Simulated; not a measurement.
# Electron–phonon scattering in Mo (Im-3m), part 2 of 3

The plan: relax Mo (Im-3m), check its phonons, and, if the lattice is stable, compute its Eliashberg function and ρ(T).

DFT PBE, scalar-relativistic, plane waves, PAW.

So far. Step 2 (Relaxing cell and atoms): The largest force is now zero by symmetry and the largest stress component 2.2e-4 GPa, small enough for phonons. The relaxed cell has a = 3.163 Å (conventional setting).

### 3. Lattice stability: q 2×2×2, k 8×8×8

Before any scattering is computed, the phonons show whether the structure is a minimum.

Contents of input.yaml:

```yaml
crystal:
  lattice:
    - [-1.581641162, 1.581641162, 1.581641162]
    - [1.581641162, -1.581641162, 1.581641162]
    - [1.581641162, 1.581641162, -1.581641162]
  atoms:
    - { symbol: Mo, position: [0.0, 0.0, 0.0] }
kpoints:
  mp_grid: { grid: [8, 8, 8] }
hamiltonian:
  xc: pbe
scf:
  occupations: { method: methfessel_paxton, width: 0.2 }
output:
  eigenvalues: true
phonons:
  method: dfpt
  qmesh: [2, 2, 2]
  temperatures: { t_max: 1000, t_step: 50 }
  qpath:
    path:
      - [[0.0, 0.0, 0.0], [0.5, -0.5, 0.5], [0.0, 0.0, 0.5], [0.0, 0.0, 0.0], [0.25, 0.25, 0.25], [0.5, -0.5, 0.5]]
      - [[0.25, 0.25, 0.25], [0.0, 0.0, 0.5]]
    npoints: 10
```

On the command line:

```
$ dft run input.yaml --threads 4 --pin off --max-ram 10240MiB --backend cpu --events-out ev --progress --plain --runs-dir out
```

Numbers of over 12 decimals in the logs are rounded to 6 here.

Log:

```text
[...]
Crystal: 1 atoms, lattice volume = 15.826 Å³
Basis set: ecut = 420 eV, 321 PW (Γ), exchange–correlation on 40×40×40 points (8 copies of the dense FFT grid, shifted against one another)
Bands: 11, of which v1, the nominal top of the filled ones, is band 7 counted from 1 (6 counted from 0)
Symmetry: 48 space group operations
k-points: 29 of 512
[...]
SCF iter   1: F=—  HF=-4955.999856 eV  |F-HF|=—  |Δ(HF+E_count)|=         —  Δρ=3.04e-3  dr2=1.06e-3  ethr=1.77e-3  ⟨swp⟩=4.9  Hψ=1726  notcnv=0
[...]
SCF iter   7: F=-4955.999661 eV  HF=-4955.999661 eV  |F-HF|=2.73e-12  |Δ(HF+E_count)|=  3.32e-10  S|Δr|=    0.00e0  Δρ=2.45e-7  dr2=2.77e-12  ethr=1.00e-12  ⟨swp⟩=4.3  Hψ=1475  notcnv=0
SCF 1 converged in 7 iterations: F = -4955.999661 eV  dr2 = 2.77e-12
[...]
NSCF: frozen V_eff on 29 k-points
[...]
DFPT response loops at q = (0, 0, 0) (fractional): preconditioner auto → Kerker (q_TF=auto, 2.673 Å⁻¹) (partly filled bands, converged f_vac=0.000); β = 1.00, the filter's whole step (`scf.mixing.beta` (0.50) is not read by the response loops under this deck's `scf.mixing.preconditioner`; to damp them name `kerker` or `kerker_dos`, under which they read `scf.mixing.beta`, and type it under 1.00, their step now; both keys bind the ground state too); Broyden in place of MSR1
[...]
SCF converged after 7 iterations
Stability not checked: this state was not tested for a lower state beside it, because cold or Methfessel-Paxton smearing, or corrected tetrahedra, fill the levels in a way that the test cannot read (fill_not_monotonic; see scf.lower_state_search)
Free energy (F): -4955.999661 eV
[...]
Internal energy: -4955.998445 eV  (E = F + TS)
E sigma→0 (E₀):  -4955.999357 eV
Entropy (-TS):   -0.001217 eV (-1.217 meV/atom)
Fermi energy:    20.685220 eV
[...]
--- Band table (eV; the first three rows and the last of 29) ---
  k-point 0: bands = [... 3 lower, -13.7785, 13.6159, 19.4549, 19.4549, 19.4549, 22.4322, 22.4322, 35.4790]
  k-point 1: bands = [... 3 lower, -13.7800, 14.2663, 19.0992, 19.3676, 20.0848, 22.0093, 22.4512, 35.8781]
  k-point 2: bands = [... 3 lower, -13.7837, 15.5731, 18.3455, 19.2539, 21.8311, 21.9120, 22.5910, 35.4522]
  k-point 28: bands = [... 3 lower, -14.7071, 15.4595, 15.4595, 24.6985, 24.6985, 24.6985, 29.7560, 29.7560]
--- Phonons (Γ-DFPT): 1 representative perturbation + reference (Σ response iterations 3) ---
  ASR residual: 7.769e-5 → 0.000e0 eV/Å²; symmetrization residual: 2.660e-13 eV/Å²
  ASR residual per site (eV/Å²): 7.77e-5
  Γ frequencies (cm⁻¹): 0.00 0.00 0.00
--- Phonons (arbitrary-q DFPT): 3 irreducible q on the 2×2×2 mesh ---
  q = [0.0000, 0.0000, 0.0000] (star 1, of the zone-centre solve; hermiticity 1.81e-9, symmetrization 2.93e-9): 0.00 0.00 0.00
  q = [0.0000, 0.0000, -0.5000] (star 6, 2 solved perturbations in 245 linear systems a pass and spin channel, the states on 150 of 512 k-point pairs; hermiticity 1.64e-9, symmetrization 1.35e-9): 97.85 189.06 260.74
  q = [-0.5000, -0.5000, -0.5000] (star 1, 1 solved perturbation on 59 of 512 k-point pairs; hermiticity 3.52e-10, symmetrization 1.76e-10): 188.14 188.14 188.14
  sum rule: each row above includes the acoustic sum rule's correction from the zone centre's row sums; it moved no ω² by more than (0.47 cm⁻¹)²
  mesh force constants: q→R imaginary residual 0.00e0; ASR residual 7.769e-5 → 0.000e0 eV/Å²; symmetrization residual 1.066e-14 eV/Å²
  interpolated dispersion: 62 rows × 3 modes
  density of states and harmonic sums: on the 28×28×28 q-mesh, interpolated from the force constants of a 2×2×2 supercell (no non-analytic term)
  largest difference from the sums on the solved wave vectors: F 5.59e-2 eV, S 8.82e-5 and C_V 3.23e-5 eV/K
  zero-point energy: 0.032300 eV/cell   skipped modes (ω ≤ 0): 3   left out of the sums: 4.56e-5 of the cell's modes: C_V's classical limit lies that fraction below 3 k_B per atom; for a crystal, a wire or a layer, F and S can be off by more, and a phonons.interpolated_qmesh denser along its periods is the remedy for the sampling
```

It took 2.2 s on 4 threads of Arm Neoverse V1, shared host; peak memory 0.39 GiB; 7.2 s of CPU time.

The column dr2 measures how far the density is from self-consistency, as an energy; F and HF (Harris–Foulkes) agree once it is small.

This step gave:

- zero point energy: 0.03230 eV/cell
- share of imaginary modes in the plain interpolation between solved wavevectors: 0
- highest frequency, solved or plainly interpolated: 260.7 cm⁻¹
- Debye temperature (second moment): 336 K

Solved on the 2×2×2 mesh alone; all other wavevectors are interpolated. Phonon branches along the path, in cm⁻¹:

```tsv
point	branch 1	branch 2	branch 3
Γ	0	0	0
halfway	117	117	236
H	188	188	188
halfway	150	189	227
N	98	189	261
halfway	69	134	184
Γ	0	0	0
halfway	144	144	195
P	219	219	219
halfway	166	211	211
H	188	188	188
jump to P	219	219	219
halfway	169	196	248
N	98	189	261
```

The phonon branches as a text plot (rows in cm⁻¹):

```
    255 |                  ****                               ***
    244 |       *              *                             *
    234 |     ** *        *     *             *             *
    223 |                *                   * ******      *
    212 |    *    *     *                   *  *     *     *
    201 |             **                      *  *    **    **
    190 |          ************            * *    *     ***  ****
    179 |   *     *   *        * *                 *   **
    168 |              *        *         * *       ***
    158 |        *      *         *
    147 |                *                 *                  *
    136 |       *         *      *       *
    125 |  *
    114 |     **           *      **      *                    *
    103 |                   **                                  *
     92 |    *                ***       **
     81 |                          **
     71 | * *                    *
     60 |                         * *   *
     49 |  *                       *   *
     38 |                            *
     27 | *                         ** *
     16 |                            *
      5 |*                            *
         Γ           H       N        Γ         P        H|P    N
```

Lowest modes at the softest wavevector of the mesh. Modes at q = (0.000, 0.500, 0.500):

```tsv
mode	frequency (cm⁻¹)
1	97.8
2	189.1
3	260.7
```

Displacements in mode 1 (97.8 cm⁻¹), the largest set to 1, in the home cell:
```
Mo1 1.00 0.00 0.00
```

Displacements in mode 2 (189.1 cm⁻¹), the largest set to 1, in the home cell:
```
Mo1 0.00 1.00 1.00
```

Among the solved wavevectors the lowest mode, translations apart, is 97.8 cm⁻¹, so these are real on this k mesh.

### 4. Electron–phonon run: q 2×2×2, k 8×8×8, scattering 12×12×12

A first run on coarse meshes.

input.yaml: that of step 3 with these lines changed.

```diff
@@ -24 +24,6 @@
     npoints: 10
+  electrical_resistivity:
+    mesh: [12, 12, 12]
+    temperatures: [20.0, 50.0, 80.0, 100.0, 150.0, 200.0, 273.0, 300.0, 400.0, 500.0, 600.0, 800.0]
+  superconductivity: { mesh: [12, 12, 12], eliashberg_equations: false }
+  electron_occupations: "off"
```

Log:

```text
[...]
Crystal: 1 atoms, lattice volume = 15.826 Å³
Basis set: ecut = 420 eV, 321 PW (Γ), exchange–correlation on 40×40×40 points (8 copies of the dense FFT grid, shifted against one another)
Bands: 11, of which v1, the nominal top of the filled ones, is band 7 counted from 1 (6 counted from 0)
Symmetry: 48 space group operations
k-points: 29 of 512
[...]
SCF iter   1: F=—  HF=-4955.999856 eV  |F-HF|=—  |Δ(HF+E_count)|=         —  Δρ=3.04e-3  dr2=1.06e-3  ethr=1.77e-3  ⟨swp⟩=4.9  Hψ=1726  notcnv=0
[...]
SCF iter   7: F=-4955.999661 eV  HF=-4955.999661 eV  |F-HF|=2.73e-12  |Δ(HF+E_count)|=  3.32e-10  S|Δr|=    0.00e0  Δρ=2.45e-7  dr2=2.77e-12  ethr=1.00e-12  ⟨swp⟩=4.3  Hψ=1475  notcnv=0
SCF 1 converged in 7 iterations: F = -4955.999661 eV  dr2 = 2.77e-12
[...]
SCF iter   1: F=—  HF=-4955.999856 eV  |F-HF|=—  |Δ(HF+E_count)|=         —  Δρ=3.04e-3  dr2=1.06e-3  ethr=1.77e-3  ⟨swp⟩=4.9  Hψ=1726  notcnv=0
[...]
SCF iter   7: F=-4955.999661 eV  HF=-4955.999661 eV  |F-HF|=3.64e-12  |Δ(HF+E_count)|=  3.32e-10  S|Δr|=    0.00e0  Δρ=2.48e-7  dr2=2.81e-12  ethr=1.00e-12  ⟨swp⟩=1.2  Hψ=953  notcnv=0
SCF 2 converged in 7 iterations: F = -4955.999661 eV  dr2 = 2.81e-12
[...]
SCF converged after 7 iterations
[...]
Free energy (F): -4955.999661 eV
[...]
Internal energy: -4955.998445 eV  (E = F + TS)
E sigma→0 (E₀):  -4955.999357 eV
Entropy (-TS):   -0.001217 eV (-1.217 meV/atom)
Fermi energy:    20.685220 eV
[...]
--- Band table (eV; the first three rows and the last of 29) ---
  k-point 0: bands = [... 3 lower, -13.7785, 13.6159, 19.4549, 19.4549, 19.4549, 22.4322, 22.4322, 35.4790]
  k-point 1: bands = [... 3 lower, -13.7800, 14.2663, 19.0992, 19.3676, 20.0848, 22.0093, 22.4512, 35.8781]
  k-point 2: bands = [... 3 lower, -13.7837, 15.5731, 18.3455, 19.2539, 21.8311, 21.9120, 22.5910, 35.4522]
  k-point 28: bands = [... 3 lower, -14.7071, 15.4595, 15.4595, 24.6985, 24.6985, 24.6985, 29.7560, 29.7560]
[...]
ASR residual: 8.076e-5 → 0.000e0 eV/Å²; symmetrization residual: 2.660e-13 eV/Å²
  ASR residual per site (eV/Å²): 8.08e-5
  Γ frequencies (cm⁻¹): 0.00 0.00 0.00
--- Phonons (arbitrary-q DFPT): 3 irreducible q on the 2×2×2 mesh ---
[...]
interpolated dispersion: 62 rows × 3 modes
[...]
--- Electrical resistivity: potentials and phonons of a 2×2×2 supercell ---
  scattering by harmonic phonons alone, with no dipole-dipole term; scattering by other electrons, impurities, surfaces and spin disorder is left out, and so is spin–orbit coupling
  the resistivity is that of a variational response, whose dependence on the energy is improved iteratively
  at the Fermi level of each mesh (of a tensor a third of its trace):
           mesh   spin    states/(eV spin)  plasma energy (eV)         λ      λ_tr    ħω_log (meV)
       12×12×12                     0.3020              8.2532    0.5683    0.5034          18.332
          6×6×6                     0.3011              7.1923    0.5688    0.5121          18.418
          3×3×3                     0.3094              7.3806    0.5968    0.6351          16.367
  resistivity on the deck's mesh, µΩ·cm:
     T (K)       trace/3  mesh converged            xx            yy            zz    lowest order   relaxation time
     20.00     5.1144e-3              no     5.1144e-3     5.1144e-3     5.1144e-3       1.0810e-2         7.0817e-3
     50.00     2.7861e-1              no     2.7861e-1     2.7861e-1     2.7861e-1       3.8270e-1         3.1859e-1
     80.00      1.0462e0              no      1.0462e0      1.0462e0      1.0462e0        1.2507e0          1.1684e0
    100.00      1.6850e0              no      1.6850e0      1.6850e0      1.6850e0        1.9215e0          1.8700e0
    150.00      3.3296e0              no      3.3296e0      3.3296e0      3.3296e0        3.6181e0          3.6665e0
    200.00      4.9069e0              no      4.9069e0      4.9069e0      4.9069e0        5.2625e0          5.3853e0
    273.00      7.1089e0              no      7.1089e0      7.1089e0      7.1089e0        7.5922e0          7.7840e0
    300.00      7.9057e0              no      7.9057e0      7.9057e0      7.9057e0        8.4423e0          8.6519e0
    400.00      1.0814e1              no      1.0814e1      1.0814e1      1.0814e1        1.1570e1          1.1819e1
    500.00      1.3688e1              no      1.3688e1      1.3688e1      1.3688e1        1.4696e1          1.4945e1
    600.00      1.6542e1              no      1.6542e1      1.6542e1      1.6542e1        1.7838e1          1.8047e1
    800.00      2.2210e1              no      2.2210e1      2.2210e1      2.2210e1        2.4183e1          2.4197e1
  mean free path at 20 K (of a tensor a third of its trace): 25010 nm by what each carries, 12303 by the Fermi surface alone
[...]
Hall coefficient in a weak field at 50 K (a third of the trace): 1.443e-10 m³/C (as a tensor it moves by 36.3 % between the two finest meshes); by each state's relaxation time: 1.742e-10 m³/C; by a constant relaxation time: 9.096e-11 m³/C
[...]
the resistivity times a path that all electrons share, by the Fermi surface of the deck's mesh alone (a third of the trace): 6.292e-16 Ω·m²
  not converged in the mesh (λ_tr; the resistivity at 20 K by 55.25 %; the resistivity at 50 K by 34.95 %; the resistivity at 80 K by 34.14 %; the resistivity at 100 K by 34.38 %; the resistivity at 150 K by 35.00 %; the resistivity at 200 K by 35.29 %; the resistivity at 273 K by 35.37 %; the resistivity at 300 K by 35.35 %; the resistivity at 400 K by 35.14 %; the resistivity at 500 K by 34.86 %; the resistivity at [...]
  vibrations of 8 cells: unjudged by the run; compare a larger repeat
  the changes of the potential over all sites missed a rigid shift's by 0.00 % (the site terms' by 0.02 %)
  between the force constants' wavevectors the phonons are obtained by Fourier interpolation alone: phonons.electron_occupations is off
--- Superconductivity: potentials and phonons of a 2×2×2 supercell ---
  pairing by harmonic phonons, in the closed forms alone; spin fluctuations are left out, and so is spin–orbit coupling
           mesh         λ    ħω_log (meV)  μ* declared at (meV)
       12×12×12    0.5683          18.332               20.334
          6×6×6    0.5688          18.418               20.277
          3×3×3    0.5968          16.367               18.874
  λ by the species' shares of the modes' patterns: Mo 0.5683
  transition temperature on the deck's mesh (K), isotropic and anisotropic, restricted to the Fermi surface (FSR) and over the full bandwidth (FBW), and the last with the density of states resolved in a narrower window:
        μ*   McMillan   Allen–Dynes      iso. FSR      iso. FBW    aniso. FSR    aniso. FBW  narrow window
      0.08      5.118         5.262             -             -             -             -              -
      0.10      4.102         4.206             -             -             -             -              -
      0.12      3.191         3.266             -             -             -             -              -
      0.13      2.779         2.841             -             -             -             -              -
      0.14      2.396         2.448             -             -             -             -              -
      0.16      1.721         1.755             -             -             -             -              -
      0.20      0.742         0.754             -             -             -             -              -
  not judged without the Eliashberg equations: between neighbouring meshes, the two finest first, λ moves by 0.09 % and 4.92 %
  vibrations of 8 cells: unjudged by the run; compare a larger repeat
[...]
```

Wall time 25 s (4 threads); peak memory 0.48 GiB; 86 s of CPU time.

This step gave:

| Quantity | Value |
| --- | --- |
| resistivity at 300 K | 7.906 μΩ cm |
| coupling constant λ | 0.5683 |
| density of states at the Fermi level | 0.302 states/eV a spin and cell |
| log mean phonon energy ħω_log | 18.33 meV |
| transport coupling constant λ_tr | 0.5034, 0.5034, 0.5034 (xx, yy, zz) |
| Drude plasma energy | 8.253, 8.253, 8.253 eV (xx, yy, zz) |
| resistivity times mean free path | 6.292, 6.292, 6.292 × 10⁻¹⁶ Ω m² (xx, yy, zz) |
| second-moment phonon energy ħω₂ | 20.33 meV |
| coupling λ by branch | 0.297, 0.159, 0.112 (branches by rank of frequency) |

The Eliashberg function α²F has structure finer than the step of the table below, so its rows give means over 1 meV, whole bins alone (the curve runs from 0.126 to 32.2 meV). Peaks (meV: height): α²F 23.1: 0.659, 29.7: 0.588; α²F tr 20.3: 0.401, 23.1: 0.619, 29.7: 0.610.

Table of Eliashberg function α²F by phonon energy; means over each step:

```tsv
phonon energy (meV)	α²F	α²F tr
1	2.4e-5	0
2	2.8e-4	1.0e-4
3	0.00139	5.3e-4
4	0.00257	0.00113
5	0.00462	0.00253
6	0.00874	0.00574
7	0.0138	0.0108
8	0.0178	0.0147
9	0.0256	0.0209
10	0.0393	0.0309
11	0.0605	0.0437
12	0.112	0.0707
13	0.207	0.134
14	0.221	0.163
15	0.239	0.196
16	0.260	0.229
17	0.282	0.261
18	0.311	0.300
19	0.342	0.332
20	0.384	0.369
21	0.356	0.323
22	0.383	0.343
23	0.499	0.464
24	0.209	0.202
25	0.150	0.151
26	0.145	0.144
27	0.143	0.141
28	0.209	0.207
29	0.382	0.395
30	0.366	0.367
31	0.131	0.112
```

Resistivity, by row:

```tsv
T (K)	ρ_xx (μΩ cm)	ρ_yy	ρ_zz	ρ by Ziman's lowest order, mean	ρ by relaxation times, mean	within 2 % of the coarser mesh
20	0.005114	0.005114	0.005114	0.01081	0.007082	no
50	0.2786	0.2786	0.2786	0.3827	0.3186	no
80	1.046	1.046	1.046	1.251	1.168	no
100	1.685	1.685	1.685	1.922	1.87	no
150	3.33	3.33	3.33	3.618	3.667	no
200	4.907	4.907	4.907	5.263	5.385	no
273	7.109	7.109	7.109	7.592	7.784	no
300	7.906	7.906	7.906	8.442	8.652	no
400	10.81	10.81	10.81	11.57	11.82	no
500	13.69	13.69	13.69	14.7	14.95	no
600	16.54	16.54	16.54	17.84	18.05	no
800	22.21	22.21	22.21	24.18	24.2	no
```

By its own test the run is not converged in the mesh. λ = 0.568 and 7.91 μΩ cm at 300 K. The run's own test puts 35 % between its two finest meshes on the component of the resistivity at 300 K that moves most, so it is not converged.

### 5. Coupling and resistivity: q 3×3×3, k 9×9×9, scattering 16×16×16

The next rung changes the q mesh, which sets the reach of the force constants and couplings; the k mesh of the density and its response; the scattering mesh, which samples the Fermi surface; the phonon self-energy between the q points, now taken in.

input.yaml, the sections that differ from step 4:

```yaml
kpoints:
  mp_grid: { grid: [9, 9, 9] }
phonons:
  method: dfpt
  qmesh: [3, 3, 3]
  temperatures: { t_max: 1000, t_step: 50 }
  qpath:
    path:
      - [[0.0, 0.0, 0.0], [0.5, -0.5, 0.5], [0.0, 0.0, 0.5], [0.0, 0.0, 0.0], [0.25, 0.25, 0.25], [0.5, -0.5, 0.5]]
      - [[0.25, 0.25, 0.25], [0.0, 0.0, 0.5]]
    npoints: 10
  electrical_resistivity:
    mesh: [16, 16, 16]
    temperatures: [20.0, 50.0, 80.0, 100.0, 150.0, 200.0, 273.0, 300.0, 400.0, 500.0, 600.0, 800.0]
  superconductivity: { mesh: [16, 16, 16] }
# crystal, hamiltonian, scf, output: as in step 4
```

Log:

```text
[...]
Crystal: 1 atoms, lattice volume = 15.826 Å³
Basis set: ecut = 420 eV, 321 PW (Γ), exchange–correlation on 40×40×40 points (8 copies of the dense FFT grid, shifted against one another)
Bands: 11, of which v1, the nominal top of the filled ones, is band 7 counted from 1 (6 counted from 0)
Symmetry: 48 space group operations
k-points: 35 of 729
[...]
gaps at the Fermi level over the full bandwidth under μ* = 0.1, 0.575 K: 0.164 to 0.477 meV
[...]
not converged in the mesh (λ, the transition temperature): between neighbouring meshes, the two finest first, λ moves by 5.63 % and 7.26 % and the anisotropic transition temperature over the full bandwidth at μ* = 0.13 by 28.52 % and 41.28 %; converged means that the two finest part by at most 2.00 % and 5.00 %
  vibrations of 27 cells: unjudged by the run; compare a larger repeat
[...]
[key lines of the parts left out:]
SCF converged after 8 iterations
Free energy (F): -4956.036796 eV
Fermi energy:    20.794129 eV
```

It took 93 s on 4 threads; peak memory 2.4 GiB; 5.8 min of CPU time.

Numbers from this step:

```yaml
zero_point_energy: 0.03434 eV/cell
highest_frequency_solved_or_plainly_interpolated: 252.7 cm⁻¹
debye_temperature_second_moment: 351 K
resistivity_at_300_k: 6.339 μΩ cm
coupling_constant_lambda: 0.4565
density_of_states_at_the_fermi_level: 0.3086 states/eV a spin and cell
log_mean_phonon_energy_omega_log: 21.64 meV
transport_coupling_constant_lambda_tr: 0.4201, 0.4201, 0.4201 (xx, yy, zz)
drude_plasma_energy: 8.396, 8.396, 8.396 eV (xx, yy, zz)
resistivity_times_mean_free_path: 6.093, 6.093, 6.093 × 10⁻¹⁶ Ω m² (xx, yy, zz)
second_moment_phonon_energy_omega: 22.91 meV
coupling_lambda_by_branch: 0.205, 0.137, 0.114 (branches by rank of frequency)
```

Eliashberg function α²F against phonon energy; read off at these points:

```tsv
phonon energy (meV)	α²F	α²F tr
1	0	0
2	1.0e-4	0
3	4.8e-4	1.2e-4
4	0.00122	3.1e-4
5	0.00270	9.0e-4
6	0.00388	0.00188
7	0.00535	0.00333
8	0.00745	0.00545
9	0.00988	0.00804
10	0.0130	0.0113
11	0.0162	0.0144
12	0.0200	0.0180
13	0.0254	0.0226
14	0.0333	0.0284
15	0.0456	0.0371
16	0.0648	0.0504
17	0.0968	0.0750
18	0.155	0.122
19	0.314	0.249
20	0.426	0.393
21	0.472	0.465
22	0.544	0.527
23	0.472	0.433
24	0.461	0.444
25	0.336	0.340
26	0.185	0.193
27	0.190	0.191
28	0.266	0.285
29	0.390	0.366
30	0.423	0.406
31	0.105	0.0884
32	0.0493	0.0261
```

By its own test the run is not converged in the mesh. λ = 0.457 and 6.34 μΩ cm at 300 K, against 0.568 and 7.91 in the run with q 2×2×2, k 8×8×8, scattering 12×12×12 (-19.7 % and -19.8 %). N(E_F) moves by +2.2 % and the coupling-weighted phonon energy by +12.7 %; λ goes as N/ω², which would give -19.5 % if the matrix elements stayed. The run's own test puts 14 % between its two finest meshes on the component of the resistivity at 300 K that moves most.

[end of part 2 of 3]

[Logs are printed without paths, hosts, clocks, repeated set-up lines and the standing remarks that a program may print on its own settings, such as how far it seeks lower states.]

[Hosts, paths, dates, database ids (printed as entryN), source tags and the programs' standing remarks are cut or masked in the printed files.]
